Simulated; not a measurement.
## Lattice and modes of Cd(1−x)Hg(x)Te (zinc blende start)

Aim: how do volume and zone-centre modes change with x in Cd(1−x)Hg(x)Te (zinc blende start)?

Method: DFT PBEsol, scalar-relativistic, plane waves, PAW; PAW set soft_1.

## (1) The starting structure

It takes space group F-43m (No. 216, cubic). Conventional cell: a = 6.460 Å, b = 6.460 Å, c = 6.460 Å, α = 90.00°, β = 90.00°, γ = 90.00°. Te has 4 Hg at 2.80 Å nearest. Nearest to Hg lie 4 Te at 2.80 Å. Farther neighbours and most contacts between anions are not listed.

As a file:

```cif
data_structure
_symmetry_space_group_name_H-M 'P 1'
_symmetry_Int_Tables_number 1
_cell_length_a 6.4600
_cell_length_b 6.4600
_cell_length_c 6.4600
_cell_angle_alpha 90.000
_cell_angle_beta 90.000
_cell_angle_gamma 90.000
_cell_volume 269.59
loop_
_atom_site_label
_atom_site_type_symbol
_atom_site_fract_x
_atom_site_fract_y
_atom_site_fract_z
_atom_site_occupancy
Te1 Te 0.25000 0.25000 0.25000 1
Te2 Te 0.75000 0.75000 0.25000 1
Te3 Te 0.75000 0.25000 0.75000 1
Te4 Te 0.25000 0.75000 0.75000 1
Hg5 Hg 0.00000 0.00000 0.00000 1
Hg6 Hg 0.50000 0.50000 0.00000 1
Hg7 Hg 0.50000 0.00000 0.50000 1
Hg8 Hg 0.00000 0.50000 0.50000 1
```

## (2) First relaxation: x = 1

The cell for x = 1 and its atoms are relaxed from a typed start.

Input file input.yaml:

```yaml
crystal:
  lattice:
    - [6.46, 0.0, 0.0]
    - [0.0, 6.46, 0.0]
    - [0.0, 0.0, 6.46]
  atoms:
    - { symbol: Te, position: [0.25, 0.25, 0.25] }
    - { symbol: Te, position: [0.75, 0.75, 0.25] }
    - { symbol: Te, position: [0.75, 0.25, 0.75] }
    - { symbol: Te, position: [0.25, 0.75, 0.75] }
    - { symbol: Hg, position: [0.0, 0.0, 0.0] }
    - { symbol: Hg, position: [0.5, 0.5, 0.0] }
    - { symbol: Hg, position: [0.5, 0.0, 0.5] }
    - { symbol: Hg, position: [0.0, 0.5, 0.5] }
kpoints:
  mp_grid: { grid: [6, 6, 6], shift: [0.5, 0.5, 0.5] }
hamiltonian:
  xc: pbesol
  pseudopotentials: { kind: paw, paw: { folder: soft_1 }, xc_functional: pbe }
scf:
  occupations: { method: gaussian, width: 0.02 }
output:
  forces: true
  stress: true
  eigenvalues: true
relax:
  adjacent_minimum: "off"
  f_tol: 0.004
  max_steps: 80
  cell: { stress_tol: 0.04 }
```

Command:

```
$ dft run input.yaml --threads 4 --pin off --max-ram 16384MiB --backend cpu --events-out ev --progress --plain --runs-dir out
```

Numbers of over 12 decimals in the logs are rounded to 6 here.

Log:

```text
Engine: dft, aarch64-unknown-linux-gnu
Pseudopotentials: kind: paw
Pseudopotential: Te, paw, valence charge 16, recommended cutoff 420 eV (normal), soft_1/Te.paw
Pseudopotential: Hg, paw, valence charge 20, recommended cutoff 420 eV (normal), soft_1/Hg.paw
Functional definition: PBEsol
  exchange = pbesol_x
  correlation = pbesol_c
Crystal: 8 atoms, lattice volume = 269.586 Å³
[...]
- [6.509613, 0, 0]
    - [0, 6.509613, 0]
    - [0, 0, 6.509613]
  atoms:
    - { symbol: Te, position: [0.250000, 0.250000, 0.250000] }
    - { symbol: Te, position: [0.75, 0.75, 0.250000] }
    - { symbol: Te, position: [0.75, 0.250000, 0.75] }
    - { symbol: Te, position: [0.250000, 0.75, 0.75] }
    - { symbol: Hg, position: [0, 0, 0] }
    - { symbol: Hg, position: [0.500000, 0.500000, 0] }
    - { symbol: Hg, position: [0.500000, 0, 0.500000] }
    - { symbol: Hg, position: [0, 0.500000, 0.500000] }
[key lines of the parts left out:]
SCF converged after 6 iterations
Free energy (F): -82287.446581 eV
Fermi energy:    8.393687 eV
P = ⅓ Tr σ = -0.0027 GPa (-0.027 kbar)
```

It took 28 s on 4 threads of Arm Neoverse V2, shared host; peak memory 0.82 GiB; 1.8 min of CPU time.

Relaxation path:

```
step  energy less that of the first step (eV)  largest force component (eV/Å)  pressure (GPa)  volume (Å³)
   1                                   0.0000                          0.0000            1.02       269.59
   2                                  -0.0024                          0.0000           -0.81       281.54
   3                                  -0.0182                          0.0000           -0.04       276.11
   4                                  -0.0182                          0.0000            0.00       275.85
  5*                                  -0.0194                          0.0000            0.00       275.85
```

Relaxation steps marked * repeat the geometry before them on a plane-wave basis chosen anew for their cell, so energy and pressure can jump there.

Forces are held to the 96 operations that the run works with; a distortion that breaks them can't arise in this run.

| conventional cell, symmetrised | before | after | change |
| --- | --- | --- | --- |
| a (Å) | 6.460 | 6.510 | +0.8 % |
| b (Å) | 6.460 | 6.510 | +0.8 % |
| c (Å) | 6.460 | 6.510 | +0.8 % |
| volume (Å³/atom) | 33.70 | 34.48 | +2.3 % |

This step gave:

- pressure: -0.002721 GPa
- gap on the k-mesh: 0.4665 eV
- volume per atom: 34.48 Å³

The relaxation ends at 34.48 Å³/atom.

## (3) Relaxation of a member: x = 1

The relaxation for x = 1 is finished with tight tolerances.

input.yaml, the sections that differ from step 2:

```yaml
crystal:
  lattice:
    - [6.5096131878, 0.0, 0.0]
    - [0.0, 6.5096131878, 0.0]
    - [0.0, 0.0, 6.5096131878]
  atoms:
    - { symbol: Te, position: [0.25, 0.25, 0.25] }
    - { symbol: Te, position: [0.75, 0.75, 0.25] }
    - { symbol: Te, position: [0.75, 0.25, 0.75] }
    - { symbol: Te, position: [0.25, 0.75, 0.75] }
    - { symbol: Hg, position: [0.0, 0.0, 0.0] }
    - { symbol: Hg, position: [0.5, 0.5, 0.0] }
    - { symbol: Hg, position: [0.5, 0.0, 0.5] }
    - { symbol: Hg, position: [0.0, 0.5, 0.5] }
scf:
  occupations: { method: fixed }
relax:
  adjacent_minimum: "off"
  f_tol: 0.001
  max_steps: 60
  cell: { stress_tol: 0.01 }
# kpoints, hamiltonian, output: as in step 2
```

Log:

```text
[...]
Crystal: 8 atoms, lattice volume = 275.845 Å³
Basis set: ecut = 420 eV, 5449 PW (Γ), exchange–correlation on 90×90×90 points (8 copies of the dense FFT grid, shifted against one another)
Bands: 87, of which v1, the nominal top of the filled ones, is band 72 counted from 1 (71 counted from 0)
Symmetry: 96 space group operations
[...]
k-points: 10 of 216 (time reversal used)
[...]
- [0.0, 6.5096131878, 0.0]
    - [0.0, 0.0, 6.5096131878]
  atoms:
    - { symbol: Te, position: [0.25, 0.25, 0.25] }
    - { symbol: Te, position: [0.750000, 0.750000, 0.25] }
    - { symbol: Te, position: [0.750000, 0.25, 0.750000] }
    - { symbol: Te, position: [0.25, 0.750000, 0.750000] }
    - { symbol: Hg, position: [0.0, 0.0, 0.0] }
    - { symbol: Hg, position: [0.5, 0.5, 0.0] }
    - { symbol: Hg, position: [0.5, 0.0, 0.5] }
    - { symbol: Hg, position: [0.0, 0.5, 0.5] }
[key lines of the parts left out:]
SCF converged after 6 iterations
Free energy (F): -82287.446581 eV
Fermi energy:    8.160163 eV
P = ⅓ Tr σ = -0.0027 GPa (-0.027 kbar)
```

The job ended after 13 s (4 threads; peak memory 0.81 GiB).

Little changed from the start: no atom moved by 0.005 Å and no cell edge by 0.1 %.

The forces vanish by symmetry.

## (4) Modes of this member: x = 1

The zone-centre modes follow for x = 1. This cell is a multiple of the primitive cell of the parent lattice, whose zone-edge modes fold onto its centre.

input.yaml, as its differences from that of step 3:

```diff
@@ -22,9 +22,4 @@
 output:
-  forces: true
-  stress: true
   eigenvalues: true
-relax:
-  adjacent_minimum: "off"
-  f_tol: 0.001
-  max_steps: 60
-  cell: { stress_tol: 0.01 }
+phonons:
+  method: dfpt
```

Log:

```text
[...]
Crystal: 8 atoms, lattice volume = 275.845 Å³
Basis set: ecut = 420 eV, 5449 PW (Γ), exchange–correlation on 96×96×96 points (8 copies of the dense FFT grid, shifted against one another)
Bands: 87, of which v1, the nominal top of the filled ones, is band 72 counted from 1 (71 counted from 0)
Symmetry: 96 space group operations
k-points: 63 of 216 (irreducible under 2 space group operations, time reversal used)
[...]
SCF iter   1: F=—  HF=-82287.901353 eV  |F-HF|=—  |Δ(HF+E_count)|=         —  Δρ=2.11e-2  dr2=1.70e0  ethr=3.10e-3  ⟨swp⟩=4.9  Hψ=17814  notcnv=0  defer=771
[...]
SCF iter  10: F=-82287.446581 eV  HF=-82287.446581 eV  |F-HF|=7.28e-11  |Δ(HF+E_count)|=  3.06e-10  Δρ=6.45e-8  dr2=1.69e-11  ethr=1.00e-12  ⟨swp⟩=18.8  Hψ=42371  notcnv=0
SCF 1 converged in 10 iterations: F = -82287.446581 eV  dr2 = 1.69e-11
[...]
DFPT response loops at Γ: preconditioner auto → none (the input reference at scf.mixing.eps_inf says where Resta's filter doesn't serve); β = 0.50; Broyden in place of MSR1
SCF converged after 10 iterations
Free energy (F): -82287.446581 eV
[...]
Internal energy: -82287.446581 eV  (E = F + TS)
E sigma→0 (E₀):  -82287.446581 eV
Fermi energy:    8.160163 eV
[...]
--- Band table (eV; the first three rows and the last of 63) ---
  k-point 0: bands = [... 68 lower, 6.1119, 6.8058, 8.1602, 8.1602, 8.6266, 10.2060, 10.2060, 10.2060, ... 11 higher]
  k-point 1: bands = [... 68 lower, 6.1852, 6.3319, 7.7914, 7.8309, 9.2780, 10.2356, 10.5528, 10.5528, ... 11 higher]
  k-point 2: bands = [... 68 lower, 6.6397, 6.7361, 7.2287, 7.2579, 9.9675, 10.2501, 11.0679, 11.0679, ... 11 higher]
  k-point 62: bands = [... 68 lower, 6.6397, 6.7361, 7.2287, 7.2579, 9.9675, 10.2501, 11.0679, 11.0679, ... 11 higher]
--- Phonons (Γ-DFPT): 2 representative perturbations + reference, on 63 of 216 k-points (Σ response iterations 8) ---
  k mesh reduced under 2 symmetry operations, with k and −k counted as one. Each operation leaves every solved perturbation unchanged. A smaller set is not used because it would not reduce the number of displacements times k-points to solve
  ASR residual: 7.366e-5 → 0.000e0 eV/Å²; symmetrization residual: 2.296e-5 eV/Å²
  ASR residual per site (eV/Å²): 7.37e-5 7.37e-5 7.37e-5 7.37e-5 4.43e-5 4.43e-5 4.43e-5 4.43e-5
  Γ frequencies (cm⁻¹): 0.00 0.00 0.00 18.49 18.49 18.49 18.49 18.49 18.49 89.88 89.88 89.88 108.72 108.72 108.72 126.51 126.51 126.51 132.26 132.26 132.26 132.26 132.26 132.26
  non-analytic LO–TO correction: not included (Born effective charges unavailable; polar crystals: no LO–TO splitting at Γ)
```

The job ended after 2.4 min (4 threads; peak memory 3.8 GiB; 9.6 min of CPU time).

In the SCF lines HF is the Harris–Foulkes energy and dr2 the Hartree energy of the density residual, in eV; the loop may stop once dr2 is under the threshold and the program's other checks hold. Hψ counts applications of the Hamiltonian.

Numbers from this step:

```
sum-rule residual before enforcement                            : 7.37e-5 eV/Å²
highest mode at the zone centre of this cell (no LO-TO term)    : 132.3 cm⁻¹
lowest mode at the zone centre of this cell, translations apart : 18.49 cm⁻¹
```

Without the LO-TO term. Patterns of degenerate modes are one choice out of their space. The modes at Γ (shares of kinetic energy by element, %):

| mode | frequency (cm⁻¹) | Te % | Hg % |
| --- | --- | --- | --- |
| 1 | 0.0 | 39 | 61 |
| 2 | 0.0 | 39 | 61 |
| 3 | 0.0 | 39 | 61 |
| 4 | 18.5 | 22 | 78 |
| 5 | 18.5 | 22 | 78 |
| 6 | 18.5 | 22 | 78 |
| 7 | 18.5 | 22 | 78 |
| 8 | 18.5 | 22 | 78 |
| 9 | 18.5 | 22 | 78 |
| 10 | 89.9 | 0 | 100 |
| 11 | 89.9 | 0 | 100 |
| 12 | 89.9 | 0 | 100 |
| 13 | 108.7 | 61 | 39 |
| 14 | 108.7 | 61 | 39 |
| 15 | 108.7 | 61 | 39 |
| 16 | 126.5 | 100 | 0 |
| 17 | 126.5 | 100 | 0 |
| 18 | 126.5 | 100 | 0 |
| 19 | 132.3 | 78 | 22 |
| 20 | 132.3 | 78 | 22 |
| 21 | 132.3 | 78 | 22 |
| 22 | 132.3 | 78 | 22 |
| 23 | 132.3 | 78 | 22 |
| 24 | 132.3 | 78 | 22 |

Displacements in mode 7 (18.5 cm⁻¹), the largest set to 1:
```
Te1 -0.05  0.04 -0.55
Te2 -0.27 -0.40  0.55
Te3  0.27 -0.04 -0.41
Te4  0.05  0.40  0.41
Hg5 -1.00 -0.34  0.50
Hg6  0.45 -0.14 -0.50
Hg7 -0.45  0.34 -0.16
Hg8  1.00  0.14  0.16
```

Displacements in mode 13 (108.7 cm⁻¹), the largest set to 1:
```
Te1  1.00  0.22 -0.10
Te2  1.00  0.22 -0.10
Te3  1.00  0.22 -0.10
Te4  1.00  0.22 -0.10
Hg5 -0.64 -0.14  0.06
Hg6 -0.64 -0.14  0.06
Hg7 -0.64 -0.14  0.06
Hg8 -0.64 -0.14  0.06
```

Without the field, and with the three translations set apart, the lowest mode of the cell is real, 18.5 cm⁻¹, and the highest lies at 132.3 cm⁻¹.

## (5) First relaxation: x = 0.25

The cell for x = 0.25 and its atoms are relaxed from a typed start.

System of this step: Cd3HgTe4. The structure is cubic, space group P-43m (No. 215). The conventional cell has a = 6.475 Å, b = 6.475 Å, c = 6.475 Å, α = 90.00°, β = 90.00°, γ = 90.00°. Nearest to Cd lie 4 Te at 2.80 Å. Nearest to Te lie 3 Cd at 2.80 Å and 1 Hg at 2.80 Å. Nearest to Hg lie 4 Te at 2.80 Å. Farther neighbours and most contacts between anions are not listed.

Input file input.yaml:

```yaml
crystal:
  lattice:
    - [6.475, 0.0, 0.0]
    - [0.0, 6.475, 0.0]
    - [0.0, 0.0, 6.475]
  atoms:
    - { symbol: Cd, position: [0.5, 0.5, 0.0] }
    - { symbol: Cd, position: [0.5, 0.0, 0.5] }
    - { symbol: Cd, position: [0.0, 0.5, 0.5] }
    - { symbol: Te, position: [0.25, 0.25, 0.25] }
    - { symbol: Te, position: [0.75, 0.75, 0.25] }
    - { symbol: Te, position: [0.75, 0.25, 0.75] }
    - { symbol: Te, position: [0.25, 0.75, 0.75] }
    - { symbol: Hg, position: [0.0, 0.0, 0.0] }
kpoints:
  mp_grid: { grid: [6, 6, 6], shift: [0.5, 0.5, 0.5] }
hamiltonian:
  xc: pbesol
  pseudopotentials: { kind: paw, paw: { folder: soft_1 }, xc_functional: pbe }
scf:
  occupations: { method: gaussian, width: 0.02 }
output:
  forces: true
  stress: true
  eigenvalues: true
relax:
  adjacent_minimum: "off"
  f_tol: 0.004
  max_steps: 80
  cell: { stress_tol: 0.04 }
```

Log:

```text
[...]
Crystal: 8 atoms, lattice volume = 271.468 Å³
Basis set: ecut = 420 eV, 5377 PW (Γ), exchange–correlation on 90×90×90 points (8 copies of the dense FFT grid, shifted against one another)
Bands: 87, of which v1, the nominal top of the filled ones, is band 72 counted from 1 (71 counted from 0)
Symmetry: 24 space group operations
[...]
k-points: 10 of 216 (time reversal used)
[...]
- [0, 6.494594, 0]
    - [0, 0, 6.494594]
  atoms:
    - { symbol: Cd, position: [0.500000, 0.500000, 0] }
    - { symbol: Cd, position: [0.500000, 0, 0.500000] }
    - { symbol: Cd, position: [0, 0.500000, 0.500000] }
    - { symbol: Te, position: [0.250680, 0.250680, 0.250680] }
    - { symbol: Te, position: [0.749320, 0.749320, 0.250680] }
    - { symbol: Te, position: [0.749320, 0.250680, 0.749320] }
    - { symbol: Te, position: [0.250680, 0.749320, 0.749320] }
    - { symbol: Hg, position: [0, 0, 0] }
[key lines of the parts left out:]
SCF converged after 5 iterations
Free energy (F): -65831.335527 eV
Fermi energy:    7.939071 eV
P = ⅓ Tr σ = 0.0011 GPa (0.011 kbar)
```

Run time: 31 s. Hardware: 4 threads; peak memory 0.85 GiB.

The steps of the relaxation:

| step | energy less that of the first step (eV) | largest force component (eV/Å) | pressure (GPa) | volume (Å³) |
| --- | --- | --- | --- | --- |
| 1 | 0.0000 | 0.0353 | 0.39 | 271.47 |
| 2 | 0.0012 | 0.0535 | -0.31 | 276.03 |
| 3 | -0.0035 | 0.0045 | 0.04 | 273.69 |
| 4 | -0.0035 | 0.0001 | 0.00 | 273.94 |
| 5* | -0.0039 | 0.0001 | 0.00 | 273.94 |

Relaxation steps marked * repeat the geometry before them on a plane-wave basis chosen anew for their cell, so energy and pressure can jump there. Relaxation step 2 was tried and not accepted.

Forces are held to the 24 operations that the run works with; a distortion that breaks them can't arise in this run.

```csv
"conventional cell, symmetrised",before,after,change
a (Å),6.475,6.495,+0.3 %
b (Å),6.475,6.495,+0.3 %
c (Å),6.475,6.495,+0.3 %
volume (Å³/atom),33.93,34.24,+0.9 %
```

The relaxation ends at 34.24 Å³/atom.

## (6) Relaxation of a member: x = 0.25

The relaxation for x = 0.25 is finished with tight tolerances.

input.yaml, the sections that differ from step 5:

```yaml
crystal:
  lattice:
    - [6.4945944176, 0.0, 0.0]
    - [0.0, 6.4945944176, 0.0]
    - [0.0, 0.0, 6.4945944176]
  atoms:
    - { symbol: Cd, position: [0.5, 0.5, 0.0] }
    - { symbol: Cd, position: [0.5, 0.0, 0.5] }
    - { symbol: Cd, position: [0.0, 0.5, 0.5] }
    - { symbol: Te, position: [0.2506797756, 0.2506797756, 0.2506797756] }
    - { symbol: Te, position: [0.7493202244, 0.7493202244, 0.2506797756] }
    - { symbol: Te, position: [0.7493202244, 0.2506797756, 0.7493202244] }
    - { symbol: Te, position: [0.2506797756, 0.7493202244, 0.7493202244] }
    - { symbol: Hg, position: [0.0, 0.0, 0.0] }
scf:
  occupations: { method: fixed }
relax:
  adjacent_minimum: "off"
  f_tol: 0.001
  max_steps: 60
  cell: { stress_tol: 0.01 }
# kpoints, hamiltonian, output: as in step 5
```

Log:

```text
[...]
Crystal: 8 atoms, lattice volume = 273.940 Å³
Basis set: ecut = 420 eV, 5377 PW (Γ), exchange–correlation on 90×90×90 points (8 copies of the dense FFT grid, shifted against one another)
Bands: 87, of which v1, the nominal top of the filled ones, is band 72 counted from 1 (71 counted from 0)
Symmetry: 24 space group operations
[...]
k-points: 10 of 216 (time reversal used)
[...]
atoms:
    - { symbol: Cd, position: [0.500000, 0.500000, 0.0] }
    - { symbol: Cd, position: [0.500000, 0.0, 0.500000] }
    - { symbol: Cd, position: [0.0, 0.500000, 0.500000] }
    - { symbol: Te, position: [0.2506797756, 0.2506797756, 0.2506797756] }
    - { symbol: Te, position: [0.749320, 0.749320, 0.2506797756] }
    - { symbol: Te, position: [0.749320, 0.2506797756, 0.749320] }
    - { symbol: Te, position: [0.2506797756, 0.749320, 0.749320] }
    - { symbol: Hg, position: [0.0, 0.0, 0.0] }
[key lines of the parts left out:]
SCF converged after 7 iterations
Free energy (F): -65831.335527 eV
Fermi energy:    7.434827 eV
P = ⅓ Tr σ = 0.0011 GPa (0.011 kbar)
```

It took 15 s on 4 threads; peak memory 0.84 GiB.

Little changed from the start: no atom moved by 0.005 Å and no cell edge by 0.1 %.

The largest force component left is 0.059 meV/Å.

## (7) Zone-centre modes of the member: x = 0.25

The zone-centre modes follow for x = 0.25. This cell is a multiple of the primitive cell of the parent lattice, whose zone-edge modes fold onto its centre.

input.yaml, as its differences from that of step 6:

```diff
@@ -22,9 +22,4 @@
 output:
-  forces: true
-  stress: true
   eigenvalues: true
-relax:
-  adjacent_minimum: "off"
-  f_tol: 0.001
-  max_steps: 60
-  cell: { stress_tol: 0.01 }
+phonons:
+  method: dfpt
```

Log:

```text
[...]
Crystal: 8 atoms, lattice volume = 273.940 Å³
Basis set: ecut = 420 eV, 5377 PW (Γ), exchange–correlation on 90×90×90 points (8 copies of the dense FFT grid, shifted against one another)
Bands: 87, of which v1, the nominal top of the filled ones, is band 72 counted from 1 (71 counted from 0)
Symmetry: 24 space group operations
k-points: 108 of 216 (irreducible under 1 space group operation, time reversal used)
[...]
k-point 107: bands = [... 68 lower, 6.0723, 6.1559, 6.6240, 6.6379, 9.7825, 10.2488, 10.7026, 10.9685, ... 11 higher]
[...]
k mesh reduced under 1 symmetry operation, with k and −k counted as one. Each operation leaves every solved perturbation unchanged. A smaller set is not used because it would not reduce the number of displacements times k-points to solve
  ASR residual: 1.650e-4 → 0.000e0 eV/Å²; symmetrization residual: 2.936e-5 eV/Å²
[...]
[key lines of the parts left out:]
SCF converged after 12 iterations
Free energy (F): -65831.335527 eV
Fermi energy:    7.434827 eV
```

Run time: 6.6 min. Hardware: 4 threads; peak memory 6 GiB.

Without the LO-TO term. Patterns of degenerate modes are one choice out of their space. Modes at Γ, with each element's share of the kinetic energy:

```
mode  frequency (cm⁻¹)  Cd %  Te %  Hg %
   1               0.0    32    49    19
   2               0.0    32    49    19
   3               0.0    32    49    19
   4              25.2    28    30    42
   5              25.2    28    30    42
   6              25.2    28    30    42
   7              34.1    61    39     0
   8              34.1    61    39     0
   9              34.1    61    39     0
  10             111.9    37    26    36
  11             111.9    37    26    36
  12             111.9    37    26    36
  13             126.5     0   100     0
  14             127.3     0   100     0
  15             127.3     0   100     0
  16             134.5    60    38     2
  17             134.5    60    38     2
  18             134.5    60    38     2
  19             145.7    42    57     1
  20             145.7    42    57     1
  21             145.7    42    57     1
  22             147.4    39    61     0
  23             147.4    39    61     0
  24             147.4    39    61     0
```

Displacements in mode 6 (25.2 cm⁻¹), the largest set to 1:
```
Cd1 -0.09  0.02  0.10
Cd2 -0.09  0.19  0.01
Cd3 -1.00  0.02  0.01
Te4 -0.21  0.33  0.29
Te5 -0.14  0.39 -0.26
Te6 -0.07 -0.29  0.42
Te7 -0.01 -0.35 -0.39
Hg8  0.93 -0.18 -0.09
```

Displacements in mode 24 (147.4 cm⁻¹), the largest set to 1:
```
Cd1  0.00  1.00  0.00
Cd2  0.00  0.00  0.56
Cd3  0.00 -1.00 -0.56
Te4 -0.91  0.33  0.59
Te5 -0.26 -0.33 -0.59
Te6  0.26 -0.33 -0.59
Te7  0.91  0.33  0.59
Hg8  0.00  0.00  0.00
```

Without the field, and with the three translations set apart, the lowest mode of the cell is real, 25.2 cm⁻¹, and the highest lies at 147.4 cm⁻¹.

For the highest mode at the zone centre of this cell (no LO-TO term), step 4 gave 132 cm⁻¹; this run, with Cd3HgTe4 and x 0.25, gives 147 cm⁻¹ (+11 %).

[end of part 1 of 2]

[Logs are printed without paths, hosts, clocks, repeated set-up lines and the standing remarks that a program may print on its own settings, such as how far it seeks lower states.]

[Hosts, paths, dates, database ids (printed as entryN), source tags and the programs' standing remarks are cut or masked in the printed files.]
